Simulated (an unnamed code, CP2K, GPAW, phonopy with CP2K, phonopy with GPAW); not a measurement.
**BaAl3 (Pm-3m): modes at Γ in several programs**

Is this structure of BaAl3 (Pm-3m) stable at the zone centre, and do the programs agree?

Method: DFT PBEsol, scalar-relativistic, plane waves, PAW (first level), in the unnamed code.

The structure was built from a prototype and need not be the compound's stable phase.

## (1) The structure

It takes space group Pm-3m (No. 221, cubic). The conventional cell has a = 4.762 Å, b = 4.762 Å, c = 4.762 Å, α = 90.00°, β = 90.00°, γ = 90.00°. Ba has 12 Al at 3.37 Å nearest. Nearest to Al lie 4 Ba at 3.37 Å and 8 Al at 3.37 Å. Farther neighbours are not listed.

As a file:

```cif
data_structure
_symmetry_space_group_name_H-M 'P 1'
_symmetry_Int_Tables_number 1
_cell_length_a 4.7622
_cell_length_b 4.7622
_cell_length_c 4.7622
_cell_angle_alpha 90.000
_cell_angle_beta 90.000
_cell_angle_gamma 90.000
_cell_volume 108.00
loop_
_atom_site_label
_atom_site_type_symbol
_atom_site_fract_x
_atom_site_fract_y
_atom_site_fract_z
_atom_site_occupancy
Ba1 Ba 0.00000 0.00000 0.00000 1
Al2 Al 0.00000 0.50000 0.50000 1
Al3 Al 0.50000 0.00000 0.50000 1
Al4 Al 0.50000 0.50000 0.00000 1
```

## (2) A first look

A cheap run with smearing and empty bands tells whether the crystal has a gap, which sets the smearing width and the k meshes later on.

The input, input.yaml:

```yaml
crystal:
  lattice:
    - [4.76220316, 0.0, 0.0]
    - [0.0, 4.76220316, 0.0]
    - [0.0, 0.0, 4.76220316]
  atoms:
    - { symbol: Ba, position: [0.0, 0.0, 0.0] }
    - { symbol: Al, position: [0.0, 0.5, 0.5] }
    - { symbol: Al, position: [0.5, 0.0, 0.5] }
    - { symbol: Al, position: [0.5, 0.5, 0.0] }
kpoints:
  mp_grid: { grid: [4, 4, 4] }
hamiltonian:
  xc: pbesol
scf:
  occupations: { method: gaussian, width: 0.1 }
output:
  forces: true
  stress: true
  eigenvalues: true
```

Command:

```
$ dft run input.yaml --threads 2 --pin off --max-ram 5120MiB --backend cpu --events-out ev --progress --plain --runs-dir out
```

Numbers of over 12 decimals in the logs are rounded to 6 here.

The program printed:

```text
Engine: dft, aarch64-unknown-linux-gnu
Pseudopotentials: kind: paw
Pseudopotential: Ba, paw, valence charge 10, recommended cutoff 420 eV (normal), Ba.paw
Pseudopotential: Al, paw, valence charge 3, recommended cutoff 420 eV (normal), Al.paw
Functional definition: PBEsol
  exchange = pbesol_x
  correlation = pbesol_c
Crystal: 4 atoms, lattice volume = 108.000 Å³
Basis set: ecut = 420 eV, 2103 PW (Γ), exchange–correlation on 64×64×64 points (8 copies of the dense FFT grid, shifted against one another)
Bands: 14, of which v1, the nominal top of the filled ones, is band 10 counted from 1 (9 counted from 0)
Symmetry: 48 space group operations
Space group: Pm-3m (ITA 221), of the structure as read, at distance tolerance 4.8e-5 Å
k-points: 10 of 64
Non-local potential: Ba, projectors of the file, l = 0: 3, l = 1: 2, l = 2: 2, l = 3: 2
Non-local potential: Al, projectors of the file, l = 0: 2, l = 1: 2, l = 2: 1
[...]
E_smearing   = -0.014130  (= −TS)
  E_closure    = 0.000000  (closes the sum)
  Σ components = -7435.563968   (vs F -7435.563968, Δ=0.00e0)
--- Forces (eV/Å), atoms counted from 1 ---
  atom   1  Ba     0.00000000     0.00000000    -0.00000000
  atom   2  Al     0.00000000     0.00000000    -0.00000000
  atom   3  Al    -0.00000000     0.00000000    -0.00000000
  atom   4  Al     0.00000000    -0.00000000    -0.00000000
  max |Σ_I F_I| component: 4.68e-31 eV/Å
--- Stress (GPa, compression-positive) ---
       -3.595975       0.000000       0.000000
        0.000000      -3.595975       0.000000
        0.000000       0.000000      -3.595975
  P = ⅓ Tr σ = -3.5960 GPa (-35.960 kbar)
--- Band table (eV; the first three rows and the last of 10) ---
  k-point 0: bands = [... 6 lower, 3.7374, 5.7592, 5.7592, 5.7592, 9.0659, 9.0659, 9.0659, 9.1623]
  k-point 1: bands = [... 6 lower, 4.1186, 5.5569, 5.5569, 6.5350, 7.2512, 8.0216, 8.0216, 9.3062]
  k-point 2: bands = [... 6 lower, 4.9922, 5.3208, 5.3208, 5.6526, 7.9146, 7.9146, 8.3837, 9.0990]
  k-point 9: bands = [... 6 lower, 2.0154, 3.4765, 5.7675, 5.7675, 5.7675, 9.8207, 11.2934, 11.2934]
[key lines of the parts left out:]
SCF converged after 6 iterations
Free energy (F): -7435.563968 eV
Fermi energy:    6.081724 eV
```

Wall time 0.77 s (2 threads of Arm Neoverse V1, shared host); peak memory 0.31 GiB; 1.4 s of CPU time.

Worked out from the results:

```
pressure          : -3.596 GPa
volume per atom   : 27.00 Å³
gap on the k-mesh : 0 eV
```

No gap opens on this mesh, so smearing is kept; the start stands at -3.6 GPa.

## (3) Relaxation

Harmonic phonons need atoms free of forces, and the cell at zero pressure is wanted, so the reference level first brings cell and atoms to rest.

input.yaml, as its differences from that of step 2:

```diff
@@ -11,3 +11,3 @@
 kpoints:
-  mp_grid: { grid: [4, 4, 4] }
+  mp_grid: { grid: [8, 8, 8] }
 hamiltonian:
@@ -20 +20,6 @@
   eigenvalues: true
+relax:
+  adjacent_minimum: "off"
+  f_tol: 0.005
+  max_steps: 80
+  cell: { stress_tol: 0.05 }
```

The program printed:

```text
[...]
Crystal: 4 atoms, lattice volume = 108.000 Å³
Basis set: ecut = 420 eV, 2103 PW (Γ), exchange–correlation on 64×64×64 points (8 copies of the dense FFT grid, shifted against one another)
Bands: 14, of which v1, the nominal top of the filled ones, is band 10 counted from 1 (9 counted from 0)
Symmetry: 48 space group operations
[...]
k-points: 35 of 512
[...]
SCF iter   1: F=—  HF=-7435.552530 eV  |F-HF|=—  |Δ(HF+E_count)|=         —  Δρ=1.75e-3  dr2=3.93e-3  ethr=1.77e-3  ⟨swp⟩=6.8  Hψ=3475  notcnv=0
[...]
SCF iter   6: F=-7435.551632 eV  HF=-7435.551632 eV  |F-HF|=3.09e-9  |Δ(HF+E_count)|=   3.13e-9  Δρ=1.58e-6  dr2=6.35e-9  ethr=5.26e-10  ⟨swp⟩=5.3  Hψ=2242  notcnv=0
SCF 1 converged in 6 iterations: F = -7435.551632 eV  dr2 = 6.35e-9
[...]
relax step   1: F+E_penalty+E_count = -7435.55163155 eV  Δ(F+E_penalty+E_count) = +0.000e0 eV  max|allowed force component| = 8.053e-31 eV/Å  Δτ_max = 0.0000 Å  P = -3.456 GPa  Ω = 108.000 Å³  (6 SCF iters, dr2 threshold 1.00e-7 eV, accepted)
[...]
relax step   2: F+E_penalty+E_count = -7435.67343163 eV  Δ(F+E_penalty+E_count) = -1.218e-1 eV  max|allowed force component| = 2.075e-31 eV/Å  Δτ_max = 0.0000 Å  P = -0.430 GPa  Ω = 98.715 Å³  energy of the carried Pulay correction = +1.276e-3 eV  (5 SCF iters, dr2 threshold 4.00e-7 eV, accepted)
[...]
relax step   4: F+E_penalty+E_count = -7435.67491476 eV  Δ(F+E_penalty+E_count) = -2.710e-5 eV  max|allowed force component| = 3.328e-31 eV/Å  Δτ_max = 0.0000 Å  P = -0.002 GPa  Ω = 97.729 Å³  energy of the carried Pulay correction = +1.418e-3 eV  (4 SCF iters, dr2 threshold 2.05e-8 eV, accepted)
[...]
relax step   5: F+E_penalty+E_count = -7435.67409630 eV  Δ(F+E_penalty+E_count) = +8.185e-4 eV  max|allowed force component| = 2.383e-31 eV/Å  Δτ_max = 0.0000 Å  P = -0.019 GPa  Ω = 97.729 Å³  stress off target by 1.93e-2 GPa  SCF on the basis re-selected at this cell (its energy is not comparable with the rows above)  (5 SCF iters)
basis re-selected at this cell: Δ(F+E_penalty+E_count) = +8.185e-4 eV, ΔP = -0.018 GPa vs the last step (what re-selecting the basis moved, of the pressure what is left beyond the Pulay correction that the steps carried, after the strain that the cell walked since its last selection, with what the two solves' SCF thresholds leave and, on support functions, any second-order correction that the steps lacked; it is no m [...]
SCF converged after 5 iterations
Free energy (F): -7435.674096 eV
[...]
Internal energy: -7435.657507 eV  (E = F + TS)
E sigma→0 (E₀):  -7435.665802 eV
Entropy (-TS):   -0.016589 eV (-4.147 meV/atom)
Fermi energy:    7.150580 eV
[...]
--- Stress (GPa, compression-positive) ---
       -0.019251       0.000000      -0.000000
        0.000000      -0.019251       0.000000
       -0.000000       0.000000      -0.019251
  P = ⅓ Tr σ = -0.0193 GPa (-0.193 kbar)
--- Band table (eV; the first three rows and the last of 35) ---
  k-point 0: bands = [... 6 lower, 4.6337, 6.7078, 6.7078, 6.7078, 10.0117, 10.0117, 10.0117, 10.1722]
  k-point 1: bands = [... 6 lower, 4.7388, 6.6241, 6.6241, 6.8516, 9.4058, 9.4058, 9.5385, 10.0835]
  k-point 2: bands = [... 6 lower, 5.0532, 6.4039, 6.4039, 7.4553, 8.3145, 9.0472, 9.0472, 10.2817]
  k-point 34: bands = [... 6 lower, 2.7954, 4.0838, 6.8882, 6.8882, 6.8882, 11.1727, 12.5307, 12.5307]
--- Relaxed structure (4 steps of the walk, 4 accepted, 1 SCFs on fresh bases) ---
  F+E_penalty+E_count = -7435.67409630 eV   max|allowed force component| = 2.383e-31 eV/Å   (the final SCF, on the basis selected at the relaxed cell)
  cell:  # Å, volume = 97.7293 Å³
    - [4.606187, 0, 0.0]
    - [0, 4.606187, 0]
    - [0.0, 0, 4.606187]
  atoms:
    - { symbol: Ba, position: [0, 0, 0] }
    - { symbol: Al, position: [0, 0.5, 0.5] }
    - { symbol: Al, position: [0.5, 0, 0.5] }
    - { symbol: Al, position: [0.5, 0.5, 0] }
```

Run time: 8.4 s. Hardware: 2 threads; peak memory 0.38 GiB.

The steps of the relaxation:

```csv
step,energy less that of the first step (eV),largest force component (eV/Å),pressure (GPa),volume (Å³)
1,0.0000,0.0000,-3.46,108.00
2,-0.1218,0.0000,-0.43,98.72
3,-0.1233,0.0000,0.09,97.52
4,-0.1233,0.0000,0.00,97.73
5*,-0.1225,0.0000,-0.02,97.73
```

Relaxation steps marked * repeat the geometry before them on a plane-wave basis chosen anew for their cell, so energy and pressure can jump there.

The run keeps the 48 symmetry operations that it works with, so distortions that break them were not tested.

| conventional cell, symmetrised | before | after | change |
| --- | --- | --- | --- |
| a (Å) | 4.762 | 4.606 | -3.3 % |
| b (Å) | 4.762 | 4.606 | -3.3 % |
| c (Å) | 4.762 | 4.606 | -3.3 % |
| volume (Å³/atom) | 27.00 | 24.43 | -9.5 % |

The relaxed structure:

```cif
data_structure
_symmetry_space_group_name_H-M 'P 1'
_symmetry_Int_Tables_number 1
_cell_length_a 4.6062
_cell_length_b 4.6062
_cell_length_c 4.6062
_cell_angle_alpha 90.000
_cell_angle_beta 90.000
_cell_angle_gamma 90.000
_cell_volume 97.73
loop_
_atom_site_label
_atom_site_type_symbol
_atom_site_fract_x
_atom_site_fract_y
_atom_site_fract_z
_atom_site_occupancy
Ba1 Ba 0.00000 0.00000 0.00000 1
Al2 Al 0.00000 0.50000 0.50000 1
Al3 Al 0.50000 0.00000 0.50000 1
Al4 Al 0.50000 0.50000 0.00000 1
```

Numbers from this step:

| Quantity | Value |
| --- | --- |
| pressure | -0.01925 GPa |
| volume per atom | 24.43 Å³ |

## (4) Relaxation

The search is taken up again from its last cell.

input.yaml, the sections that differ from step 3:

```yaml
crystal:
  lattice:
    - [4.6061871859, 0.0, 0.0]
    - [0.0, 4.6061871859, 0.0]
    - [0.0, 0.0, 4.6061871859]
  atoms:
    - { symbol: Ba, position: [0.0, 0.0, 0.0] }
    - { symbol: Al, position: [0.0, 0.5, 0.5] }
    - { symbol: Al, position: [0.5, 0.0, 0.5] }
    - { symbol: Al, position: [0.5, 0.5, 0.0] }
output:
  forces: true
  stress: true
  eigenvalues: true
  write_density: true
  write_potential: true
  elf: true
  volumetric_format: npy
# kpoints, hamiltonian, scf, relax: as in step 3
```

The program printed:

```text
[...]
Crystal: 4 atoms, lattice volume = 97.729 Å³
Basis set: ecut = 420 eV, 1935 PW (Γ), exchange–correlation on 64×64×64 points (8 copies of the dense FFT grid, shifted against one another)
Bands: 14, of which v1, the nominal top of the filled ones, is band 10 counted from 1 (9 counted from 0)
Symmetry: 48 space group operations
[...]
k-points: 35 of 512
[...]
SCF iter   1: F=—  HF=-7435.675285 eV  |F-HF|=—  |Δ(HF+E_count)|=         —  Δρ=2.07e-3  dr2=5.18e-3  ethr=1.77e-3  ⟨swp⟩=7.1  Hψ=3478  notcnv=0
[...]
SCF iter   6: F=-7435.674096 eV  HF=-7435.674096 eV  |F-HF|=5.60e-9  |Δ(HF+E_count)|=   6.02e-8  Δρ=2.27e-6  dr2=9.87e-9  ethr=5.26e-10  ⟨swp⟩=9.1  Hψ=3390  notcnv=0
SCF 1 converged in 6 iterations: F = -7435.674096 eV  dr2 = 9.87e-9
[...]
relax step   1: F+E_penalty+E_count = -7435.67409630 eV  Δ(F+E_penalty+E_count) = +0.000e0 eV  max|allowed force component| = 1.064e-30 eV/Å  Δτ_max = 0.0000 Å  P = -0.019 GPa  Ω = 97.729 Å³  (6 SCF iters, dr2 threshold 1.00e-7 eV, accepted)
[...]
eigensolver tolerance schedule: the retry pair's looser diagonalisation over-reported the residual by 2904.80 of it (diagonalisation noise at 0.25 of the residual, at the tolerance the schedule requests for it); recorded, not acted on — ethr = c·dr2/N_el stays at c = 1.0e-1
[...]
SCF 2 converged in 4 iterations: F = -7435.674096 eV  dr2 = 1.83e-11
relax step   2: F+E_penalty+E_count = -7435.67409630 eV  Δ(F+E_penalty+E_count) = -3.522e-9 eV  max|allowed force component| = 8.854e-31 eV/Å  Δτ_max = 0.0000 Å  P = -0.019 GPa  Ω = 97.729 Å³  stress off target by 1.93e-2 GPa  SCF on the basis re-selected at this cell (its energy is not comparable with the rows above)  (4 SCF iters)
basis re-selected at this cell: Δ(F+E_penalty+E_count) = -3.522e-9 eV, ΔP = +0.000 GPa vs the last step (what re-selecting the basis moved, of the pressure what is left beyond the Pulay correction that the steps carried, after the strain that the cell walked since its last selection, with what the two solves' SCF thresholds leave and, on support functions, any second-order correction that the steps lacked; it is no m [...]
SCF converged after 4 iterations
Free energy (F): -7435.674096 eV
[...]
Internal energy: -7435.657507 eV  (E = F + TS)
E sigma→0 (E₀):  -7435.665802 eV
Entropy (-TS):   -0.016589 eV (-4.147 meV/atom)
Fermi energy:    7.150580 eV
[...]
--- Stress (GPa, compression-positive) ---
       -0.019252       0.000000       0.000000
        0.000000      -0.019252       0.000000
        0.000000       0.000000      -0.019252
  P = ⅓ Tr σ = -0.0193 GPa (-0.193 kbar)
--- Band table (eV; the first three rows and the last of 35) ---
  k-point 0: bands = [... 6 lower, 4.6337, 6.7078, 6.7078, 6.7078, 10.0117, 10.0117, 10.0117, 10.1722]
  k-point 1: bands = [... 6 lower, 4.7388, 6.6241, 6.6241, 6.8516, 9.4058, 9.4058, 9.5385, 10.0835]
  k-point 2: bands = [... 6 lower, 5.0532, 6.4039, 6.4039, 7.4553, 8.3145, 9.0472, 9.0472, 10.2817]
  k-point 34: bands = [... 6 lower, 2.7954, 4.0838, 6.8882, 6.8882, 6.8882, 11.1727, 12.5307, 12.5307]
--- Relaxed structure (1 steps of the walk, 1 accepted, 1 SCFs on fresh bases) ---
[...]
cell:  # Å, volume = 97.7293 Å³
    - [4.6061871859, 0.0, 0.0]
    - [0.0, 4.6061871859, 0.0]
    - [0.0, 0.0, 4.6061871859]
  atoms:
    - { symbol: Ba, position: [0.0, 0.0, 0.0] }
    - { symbol: Al, position: [0.0, 0.5, 0.5] }
    - { symbol: Al, position: [0.5, 0.0, 0.5] }
    - { symbol: Al, position: [0.5, 0.5, 0.0] }
```

The job ended after 3.7 s (2 threads; peak memory 0.37 GiB).

Little changed from the start: no atom moved by 0.005 Å and no cell edge by 0.1 %.

## (5) Tight relaxation

Linear response wants forces and stress near zero, so the relaxation is tightened. Mesh or smearing change with it, which can move the cell a little.

input.yaml, the sections that differ from step 4:

```yaml
scf:
  occupations: { method: methfessel_paxton, width: 0.15 }
output:
  forces: true
  stress: true
  eigenvalues: true
relax:
  adjacent_minimum: "off"
  f_tol: 0.001
  max_steps: 60
  cell: { stress_tol: 0.01 }
# crystal, kpoints, hamiltonian: as in step 4
```

The program printed:

```text
[...]
Crystal: 4 atoms, lattice volume = 97.729 Å³
Basis set: ecut = 420 eV, 1935 PW (Γ), exchange–correlation on 64×64×64 points (8 copies of the dense FFT grid, shifted against one another)
Bands: 14, of which v1, the nominal top of the filled ones, is band 10 counted from 1 (9 counted from 0)
Symmetry: 48 space group operations
[...]
k-points: 35 of 512
[...]
SCF iter   1: F=—  HF=-7435.668319 eV  |F-HF|=—  |Δ(HF+E_count)|=         —  Δρ=2.09e-3  dr2=5.29e-3  ethr=1.77e-3  ⟨swp⟩=6.8  Hψ=3367  notcnv=0
[...]
SCF iter   6: F=-7435.667144 eV  HF=-7435.667144 eV  |F-HF|=6.52e-9  |Δ(HF+E_count)|=   6.41e-8  S|Δr|=    0.00e0  Δρ=2.37e-6  dr2=1.12e-8  ethr=5.26e-10  ⟨swp⟩=5.2  Hψ=2332  notcnv=0
SCF 1 converged in 6 iterations: F = -7435.667144 eV  dr2 = 1.12e-8
[...]
relax step   1: F+E_penalty+E_count = -7435.66714381 eV  Δ(F+E_penalty+E_count) = +0.000e0 eV  max|allowed force component| = 8.628e-31 eV/Å  Δτ_max = 0.0000 Å  P = -0.015 GPa  Ω = 97.729 Å³  (6 SCF iters, dr2 threshold 1.00e-7 eV, accepted)
[...]
relax step   2: F+E_penalty+E_count = -7435.66715058 eV  Δ(F+E_penalty+E_count) = -6.771e-6 eV  max|allowed force component| = 2.198e-31 eV/Å  Δτ_max = 0.0000 Å  P = +0.001 GPa  Ω = 97.693 Å³  energy of the carried Pulay correction = +5.277e-6 eV  (4 SCF iters, dr2 threshold 5.47e-10 eV, accepted)
[...]
relax step   3: F+E_penalty+E_count = -7435.66715058 eV  Δ(F+E_penalty+E_count) = -3.638e-12 eV  max|allowed force component| = 2.034e-31 eV/Å  Δτ_max = 0.0000 Å  P = +0.001 GPa  Ω = 97.693 Å³  stress off target by 1.37e-3 GPa  SCF on the basis re-selected at this cell (its energy is not comparable with the rows above)  (4 SCF iters)
[...]
SCF converged after 4 iterations
Stability not checked: this state was not tested for a lower state beside it, because cold or Methfessel-Paxton smearing, or corrected tetrahedra, fill the levels in a way that the test cannot read (fill_not_monotonic; see scf.lower_state_search)
Free energy (F): -7435.667151 eV
[...]
Internal energy: -7435.662762 eV  (E = F + TS)
E sigma→0 (E₀):  -7435.666053 eV
Entropy (-TS):   -0.004389 eV (-1.097 meV/atom)
Fermi energy:    7.154340 eV
[...]
--- Stress (GPa, compression-positive) ---
        0.001374       0.000000      -0.000000
        0.000000       0.001374      -0.000000
       -0.000000      -0.000000       0.001374
  P = ⅓ Tr σ = 0.0014 GPa (0.014 kbar)
--- Band table (eV; the first three rows and the last of 35) ---
  k-point 0: bands = [... 6 lower, 4.6370, 6.7113, 6.7113, 6.7113, 10.0156, 10.0156, 10.0156, 10.1759]
  k-point 1: bands = [... 6 lower, 4.7422, 6.6275, 6.6275, 6.8549, 9.4097, 9.4097, 9.5429, 10.0874]
  k-point 2: bands = [... 6 lower, 5.0566, 6.4070, 6.4070, 7.4587, 8.3187, 9.0511, 9.0511, 10.2857]
  k-point 34: bands = [... 6 lower, 2.7981, 4.0857, 6.8927, 6.8927, 6.8927, 11.1782, 12.5362, 12.5362]
--- Relaxed structure (2 steps of the walk, 2 accepted, 1 SCFs on fresh bases) ---
[...]
cell:  # Å, volume = 97.6935 Å³
    - [4.605624, 0, 0.0]
    - [0, 4.605624, 0]
    - [0.0, 0, 4.605624]
  atoms:
    - { symbol: Ba, position: [0, 0, 0] }
    - { symbol: Al, position: [0, 0.5, 0.5] }
    - { symbol: Al, position: [0.5, 0, 0.5] }
    - { symbol: Al, position: [0.5, 0.5, 0] }
```

Wall time 4.8 s (2 threads); peak memory 0.37 GiB.

Little changed from the start: no atom moved by 0.005 Å and no cell edge by 0.1 %.

Numbers from this step:

- pressure: 0.001374 GPa
- volume per atom: 24.42 Å³

The pressure is down to 0.001 GPa, small enough for phonons.

[end of part 1 of 3]

[Host names and launcher messages were left out of these logs when they were recorded.]

[Logs are printed without paths, hosts, clocks, repeated set-up lines and the standing remarks that a program may print on its own settings, such as how far it seeks lower states.]

[Hosts, paths, dates, database ids (printed as entryN), source tags and the programs' standing remarks are cut or masked in the printed files.]
